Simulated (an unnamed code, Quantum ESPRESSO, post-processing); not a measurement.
# 3 layers of hexagonal BN between Cu(111) leads, 2.3 Å off each face: ballistic transmission, part 4 of 4

How well does the junction conduct in the ballistic limit? It is: 3 layers of hexagonal BN between Cu(111) leads, 2.3 Å off each face.

Quantum ESPRESSO 7.5; plane-wave DFT, LDA, GBRV ultrasoft pseudopotentials; cross-check by the unnamed code with PAW datasets.

So far. Step 3 (The open system): At no point does T exceed the number of channels. Step 5 (Transmission with pwcond.x, with ikind = 2): The message: “init_orbitals (1): Too big atomic spheres”. ikind = 2 asks for a second, right-hand lead, for which no boundary (bdr) or run was given; ikind = 1 fits one lead on both sides.

### Step 6. Cross-check with the unnamed code

As a check, the same structure is run in the unnamed code.

Level of this step: plane-wave DFT, LDA, unnamed-code PAW (unnamed code).

input.yaml reads:

```yaml
crystal:
  lattice:
    - [2.5738686835, 0.0, 0.0]
    - [1.2869343418, 2.2290356659, 0.0]
    - [0.0, 0.0, 36.4786597582]
  atoms:
    - { symbol: Cu, position: [0.0, 0.0, 0.0] }
    - { symbol: Cu, position: [0.333333333, 0.333333333, 0.0576105316] }
    - { symbol: Cu, position: [0.666666667, 0.666666667, 0.1152210632] }
    - { symbol: Cu, position: [0.0, 0.0, 0.1728315947] }
    - { symbol: Cu, position: [0.333333333, 0.333333333, 0.2304421263] }
    - { symbol: Cu, position: [0.666666667, 0.666666667, 0.2880526579] }
    - { symbol: B, position: [0.666666667, 0.666666667, 0.3511032199] }
    - { symbol: "N", position: [0.0, 0.0, 0.3511032199] }
    - { symbol: B, position: [0.0, 0.0, 0.4423894684] }
    - { symbol: "N", position: [0.666666667, 0.666666667, 0.4423894684] }
    - { symbol: B, position: [0.666666667, 0.666666667, 0.5336757169] }
    - { symbol: "N", position: [0.0, 0.0, 0.5336757169] }
    - { symbol: Cu, position: [0.666666667, 0.666666667, 0.596726279] }
    - { symbol: Cu, position: [0.0, 0.0, 0.6543368105] }
    - { symbol: Cu, position: [0.333333333, 0.333333333, 0.7119473421] }
    - { symbol: Cu, position: [0.666666667, 0.666666667, 0.7695578737] }
    - { symbol: Cu, position: [0.0, 0.0, 0.8271684053] }
    - { symbol: Cu, position: [0.333333333, 0.333333333, 0.8847789368] }
    - { symbol: Cu, position: [0.666666667, 0.666666667, 0.9423894684] }
kpoints:
  mp_grid: { grid: [11, 11, 1] }
hamiltonian:
  xc: lda
scf:
  occupations: { method: fermi_dirac, width: 0.1 }
  convergence: { dr2_threshold: 1.0e-08 }
output:
  transmission: { leads: [[0, 3]], e_range: [-0.4, 0.4], de: 0.4, kmesh: [12, 12] }
  write_potential: true
  write_density: true
  volumetric_format: npy
  elf: true
```

Started as:

```sh
$ dft run input.yaml --threads 4 --pin off --max-ram 8192MiB --backend cpu --events-out ev --progress --plain --runs-dir out
```

Numbers of over 12 decimals in the logs are rounded to 6 here.

What it wrote:

```text
Engine: dft, aarch64-unknown-linux-gnu
Pseudopotentials: kind: paw
Pseudopotential: Cu, paw, valence charge 19, recommended cutoff 420 eV (normal), Cu.paw
Pseudopotential: B, paw, valence charge 3, recommended cutoff 420 eV (normal), B.paw
Pseudopotential: N, paw, valence charge 5, recommended cutoff 420 eV (normal), N.paw
Functional definition: SPW92
  exchange = slater_x
  correlation = pw_c
Crystal: 19 atoms, lattice volume = 209.287 Å³
Basis set: ecut = 420 eV, 4183 PW (Γ)
Bands: 163, of which v1, the nominal top of the filled ones, is band 136 counted from 1 (135 counted from 0)
Symmetry: 6 space group operations
Space group: P3m1 (ITA 156), of the structure as read, at distance tolerance 5.9e-5 Å
k-points: 16 of 121 (time reversal used)
Non-local potential: Cu, projectors of the file, l = 0: 3, l = 1: 2, l = 2: 3, l = 3: 1
Non-local potential: B, projectors of the file, l = 0: 2, l = 1: 2, l = 2: 1
Non-local potential: N, projectors of the file, l = 0: 2, l = 1: 2, l = 2: 1
PAW form: soft (Blöchl's): semilocal exchange-correlation on the pseudo side does not see the compensation charge
PAW frozen core: Cu, regenerated for the run's functional, and the local potential with it (the file was generated under x = pbe(κ = 0.804, μ = 0.219515), c = pbe(β = 0.066725))
PAW frozen core: B, regenerated for the run's functional, and the local potential with it (the file was generated under x = pbe(κ = 0.804, μ = 0.219515), c = pbe(β = 0.066725))
PAW frozen core: N, regenerated for the run's functional, and the local potential with it (the file was generated under x = pbe(κ = 0.804, μ = 0.219515), c = pbe(β = 0.066725))
PAW one-centre angular grid: Cu, 590 points (default); XC on 64 Gauss nodes
PAW one-centre angular grid: B, 110 points (default); XC on 64 Gauss nodes
PAW one-centre angular grid: N, 110 points (default); XC on 64 Gauss nodes
Initial density: superposition of atomic densities (neutral atoms: chi_scale 0, normalization atom), corrected by the library's trained network
Initial wavefunctions: pseudopotential atomic-orbital guess
Functional: x = slater, c = lda
SCF iter   1: F=—  HF=-86800.935717 eV  |F-HF|=—  |Δ(HF+E_count)|=         —  Δρ=2.18e-2  dr2=3.78e0  ethr=1.77e-3  ⟨swp⟩=5.1  Hψ=7886  notcnv=0  defer=192
preconditioner: auto → LDOS  [metal: Δε(μ)=0.067 eV  Ē_g=9.915 eV  σ=0.100 eV  W_gap=0.17  n_scr=62 (ndim 8)  ℏωp=33.2 eV  f_vac=0.051  D(μ)=3.69/eV (n_scr^D=20)  β→1.0]
SCF iter   2: F=—  HF=-86801.973740 eV  |F-HF|=—  |Δ(HF+E_count)|=    1.04e0  Δρ=6.29e-2  dr2=4.54e0  ethr=1.39e-3  ⟨swp⟩=2.0  Hψ=5160  notcnv=0  defer=248
SCF iter   3: F=—  HF=-86801.186545 eV  |F-HF|=—  |Δ(HF+E_count)|=   7.87e-1  Δρ=3.88e-2  dr2=1.75e0  ethr=1.39e-3  ⟨swp⟩=2.0  Hψ=3163  notcnv=0  defer=237
SCF iter   4: F=—  HF=-86800.734361 eV  |F-HF|=—  |Δ(HF+E_count)|=   4.52e-1  Δρ=8.54e-3  dr2=1.10e-1  ethr=6.46e-4  ⟨swp⟩=2.2  Hψ=4271  notcnv=0  defer=237
SCF iter   5: F=—  HF=-86800.714420 eV  |F-HF|=—  |Δ(HF+E_count)|=   1.99e-2  Δρ=2.46e-3  dr2=1.76e-2  ethr=4.08e-5  ⟨swp⟩=2.0  Hψ=4833  notcnv=0  defer=238
SCF iter   6: F=—  HF=-86800.712674 eV  |F-HF|=—  |Δ(HF+E_count)|=   1.75e-3  Δρ=6.25e-4  dr2=8.57e-4  ethr=6.49e-6  ⟨swp⟩=2.1  Hψ=3279  notcnv=0  defer=238
SCF iter   7: F=—  HF=-86800.712592 eV  |F-HF|=—  |Δ(HF+E_count)|=   8.14e-5  Δρ=1.79e-4  dr2=1.84e-4  ethr=3.16e-7  ⟨swp⟩=2.0  Hψ=3210  notcnv=0  defer=238
SCF iter   8: F=—  HF=-86800.712608 eV  |F-HF|=—  |Δ(HF+E_count)|=   1.56e-5  Δρ=1.25e-4  dr2=4.10e-5  ethr=6.78e-8  ⟨swp⟩=2.1  Hψ=2764  notcnv=0  defer=238
SCF iter   9: F=—  HF=-86800.712624 eV  |F-HF|=—  |Δ(HF+E_count)|=   1.56e-5  Δρ=3.58e-5  dr2=3.57e-6  ethr=1.51e-8  ⟨swp⟩=2.0  Hψ=3376  notcnv=0  defer=238
SCF iter  10: F=—  HF=-86800.712330 eV  |F-HF|=—  |Δ(HF+E_count)|=   2.94e-4  Δρ=1.80e-5  dr2=9.39e-7  ethr=1.32e-9  ⟨swp⟩=2.0  Hψ=3613  notcnv=0  defer=238
SCF iter  11: F=—  HF=-86800.712330 eV  |F-HF|=—  |Δ(HF+E_count)|=   7.49e-8  Δρ=1.53e-5  dr2=3.20e-7  ethr=3.47e-10  ⟨swp⟩=2.1  Hψ=4377  notcnv=0  defer=238
SCF iter  12: F=—  HF=-86800.712330 eV  |F-HF|=—  |Δ(HF+E_count)|=   5.35e-8  Δρ=4.22e-6  dr2=3.15e-8  ethr=1.18e-10  ⟨swp⟩=2.0  Hψ=3626  notcnv=0  defer=238
SCF iter  13: F=-86800.712330 eV  HF=-86800.712330 eV  |F-HF|=4.35e-9  |Δ(HF+E_count)|=   3.25e-9  Δρ=1.19e-6  dr2=4.68e-9  ethr=3.69e-12  ⟨swp⟩=8.3  Hψ=8369  notcnv=0
SCF 1 converged in 13 iterations: F = -86800.712330 eV  dr2 = 4.68e-9
  greatest PAW one-centre occupation: 1.000 electrons in one spin orbital (limit 2), on the Cu atom at site 12 (counted from 0), in its partial waves of l = 0
transmission: 88 of 874 steps passed
transmission: 176 of 874 steps passed
[...]
transmission: 874 of 874 steps passed
SCF converged after 13 iterations
Free energy (F): -86800.712330 eV
Harris-Foulkes:  -86800.712330 eV  (|F-HF|=4.35e-9)
Internal energy: -86800.588588 eV  (E = F + TS)
E sigma→0 (E₀):  -86800.650459 eV
Entropy (-TS):   -0.123742 eV (-6.513 meV/atom)
Fermi energy:    14.014135 eV
--- Per-component energies (eV) ---
  E_band       = -5221.564808
  E_kinetic    = 4443.113859
  E_local      = -245905.905893  (includes V_loc(G=0)·N_el)
  E_nonlocal   = 5306.927452
  E_hartree    = 119365.263962
  E_xc         = -1426.340419
  E_vxc        = -1836.210035  (∫ρ·V_xc dr)
  E_paw        = -21292.136712  (= ΣΔE_a)
  E_vpaw       = -5960.016955  (= ΣTr[D̂ρ^β])
  E_aug_tail   = 0.002835  (compensation charges beyond the density's cutoff)
  E_ewald      = 52702.263111
  E_core_change = 6.223216  (= ΣΔE_core)
  E_smearing   = -0.123742  (= −TS)
  E_closure    = -0.000000  (closes the sum)
  Σ components = -86800.712330   (vs F -86800.712330, Δ=0.00e0)
--- Band table (eV; the first three rows and the last of 16) ---
  k-point 0: bands = [... 132 lower, 12.1177, 12.1177, 12.2153, 12.2153, 12.2975, 12.2975, 12.3505, 12.3505, ... 23 higher]
  k-point 1: bands = [... 132 lower, 12.1263, 12.1743, 12.2232, 12.3053, 12.3584, 12.3671, 12.6327, 13.0136, ... 23 higher]
  k-point 2: bands = [... 132 lower, 12.2397, 12.2609, 12.3229, 12.3772, 12.5222, 12.8650, 13.3276, 13.9144, ... 23 higher]
  k-point 15: bands = [... 132 lower, 16.3426, 16.3603, 16.3715, 16.4096, 16.4300, 16.5422, 16.6939, 16.8849, ... 23 higher]
--- Transmission ---
  basis      : 55 plane waves across, 46 finite elements along
  points     : 19, standing for a mesh of 12 x 12
  energies   : 3 from -0.400000 to 0.400000 eV about the Fermi level, 0.400000 eV apart; the leads are filled to 0.000000 eV, and channels, transmission and decay are at 0.000000 eV
  crystal 0  : Cu3, at the sites [0, 3], period 6.3047 Å, over 27.32 Å; its Hamiltonian steps by up to 97.4 meV: too much for a lead, lay more layers or, if its atoms are ordered, name the step of that order
    offset         : up to 0.0000 Å between an atom of the period and one for which it stands
    channels       : 8.125000e-1 a spin
    conductance    : none, the energies end too early or step too widely for 300 K: set another output.transmission.e_range or a lower de, or, where they end at an eighth of basis.ecutwfc, a higher one
    slowest decay  : 0.0806 /Å at (0.0833, 0.0000)
  junction   : crystal 0 to crystal 0, -1.75 to 28.43 Å
    transmission   : 7.634566e-4 a spin
    conductance    : none, the energies end too early or step too widely for 300 K: set another output.transmission.e_range or a lower de, or, where they end at an eighth of basis.ecutwfc, a higher one
```

Run time: 28 s. Hardware: 4 threads of Arm Neoverse V2, shared host; peak memory 1.1 GiB.

This step gave:

```
free energy                                  : -86800.7123 eV
energy at zero smearing                      : -86800.6505 eV
smearing term TS                             : 0.1237 eV
Fermi energy                                 : 14.01 eV
symmetry operations                          : 6
transmission at the Fermi level, one spin    : 7.63e-4
lead channels at the Fermi level, one spin   : 0.8125
step of the lead's Hamiltonian over a period : 97.4 meV
```

Per spin; mean over the k mesh across the current. Transmission, zone mean against energy, zero at the Fermi level:

| energy (eV) | transmission, zone mean |
| --- | --- |
| -0.400 | 7.8e-4 |
| 0.000 | 7.6e-4 |
| 0.400 | 0.00113 |

Per spin; mean over the k mesh across the current. The open channels, zone mean stays at 0.812 for energy from -0.4 to 0.4 eV.

Valence density in the ca plane at fractional y = 0.667, with atoms of Cu and B and N within 0.2 Å of it. It is the smooth field of the valence electrons, not physical close to the nuclei.

Ten steps, logarithmic in the rise over the least value, from '0' (0 e/Å³) to '9' (49 e/Å³), each cell a mean:
```
24421001100001000145310012110000023320000012
58851000000000001378620111110000134421000011
69951000000000001489720111110000134431000011
47741000000000000367520111110000124321000011
23320011100011100134210012110000012210000012
01100012210112210011000012110000011110000012
00000012210122210000000012110000001100000012
11110012210012100011100012110000011110000012
```
Columns run along c (16.0 Å, from fractional 0.10 to 0.54 of the cell), rows up along a (2.6 Å). Atoms in or near the plane, at fractional coordinates: Cu at (0.12, 0.67), Cu at (0.29, 0.67), B at (0.35, 0.67), N at (0.44, 0.67), B at (0.53, 0.67).

Electrostatic potential energy in the ca plane at fractional y = 0.667, with atoms of Cu and B and N within 0.2 Å of it. With pseudopotentials it is smooth inside the atoms' cores, unlike the true potential.

Ten even steps from '0' (-42 eV) to '9' (17 eV), each cell a mean:
```
53369998899998999732489875689999975589999985
20038999999999999510168830169999940169999851
10027999999999998400058720059999930049999840
30148999999999999510269841279999951269999962
74479998899988899854589976789999986689999986
98899976689976789988999988899999988889999998
99999975689865689999999987899999987789999998
98899986789976799987899987899999988889999998
```
Columns run along c (16.0 Å, from fractional 0.10 to 0.54 of the cell; values clipped at the 3rd and 97th percentile), rows up along a (2.6 Å). Atoms in or near the plane, at fractional coordinates: Cu at (0.12, 0.67), Cu at (0.29, 0.67), B at (0.35, 0.67), N at (0.44, 0.67), B at (0.53, 0.67).

The unnamed code finds T = 7.6e-4 against pwcond's 7.9e-4.

### Step 7. All levels side by side

All levels:

| step | T at the Fermi level (per spin) | conductance (G0) | r.m.s. T(E) from the first | CPU time of the step (s) | peak memory (GiB) |
| --- | --- | --- | --- | --- | --- |
| unnamed code | 7.63e-4 | - | 0 | 104.6 | 1.131 |
| pwcond | 7.86e-4 | 7.86e-4 | 9.02e-5 | - | - |
| pwcond, changed setting | 7.86e-4 | 7.86e-4 | 9.03e-5 | - | - |

Per spin; mean over the k mesh across the current. The transmission, zone mean by energy, zero at the Fermi level:

| energy (eV) | unnamed code | pwcond | pwcond, changed setting |
| --- | --- | --- | --- |
| -0.400 | 7.8e-4 | 8.1e-4 | 8.1e-4 |
| 0.000 | 7.6e-4 | 7.9e-4 | 7.9e-4 |
| 0.400 | 0.00113 | 0.00128 | 0.00128 |

### Step 8. By hand

The Landauer sum over the mesh, Σ w T = 0.0417 × 0.00376 + 0.0833 × 0.00182 + 0.0417 × 0.00339 + … = 7.86e-4.

G = 0.000786 × 77.48 µS = 0.0609 µS a cell. Times the area of 5.737 Å², the resistance-area product is A/G = 942 fΩ m², the leads' contact resistance included.

Free electrons at 1 an atom (3 atoms in 36.2 Å³) have k_F = 1.349 1/Å and offer A k_F²/4π = 0.83 channels per spin; the lead has 0.77 on this mesh.

### Step 9. Summary of results

* conductance from T at the Fermi level, a cell (G₀ = 2e²/h): 7.9e-4 G₀
* conductance per area: 1.06 S/μm²
* lead channels per spin: 0.77
* the same conductance by the unnamed code: 7.6e-4 G₀

**Reading.** The junction conducts 7.9e-4 G₀ a cell at the Fermi level (LDA, GBRV ultrasoft). At the Fermi level the junction passes 0.10 % of what the leads offer, the tunnelling regime. At the Fermi level pwcond and the unnamed code differ by 3.0 %, a close match. The unnamed code finds a step of 97 meV across the lead's period inside the junction cell: the lead is too short to be bulk-like, which bears on both codes. The codes count unlike numbers of lead channels on 4 % of the mesh. Points with over 2.5 times the mean carry 50 % of T, so the mean leans on few points, and the mesh was not tested. Over -0.4 to 0.4 eV, T lies between 7.9e-4 and 0.0013 per spin. The geometry is as built, not relaxed, and the leads are short. A semilocal barrier gap is too small, so real barriers mostly pass less.

[Logs are printed without paths, hosts, clocks, repeated set-up lines and the standing remarks that a program may print on its own settings, such as how far it seeks lower states.]

[Hosts, paths, dates, database ids (printed as entryN), source tags and the programs' standing remarks are cut or masked in the printed files.]

[Maps of the electrostatic potential energy from the unnamed code leave out the sawtooth potential of an applied field or a dipole correction, so their vacuum need not be flat; planar profiles and work functions include it.]
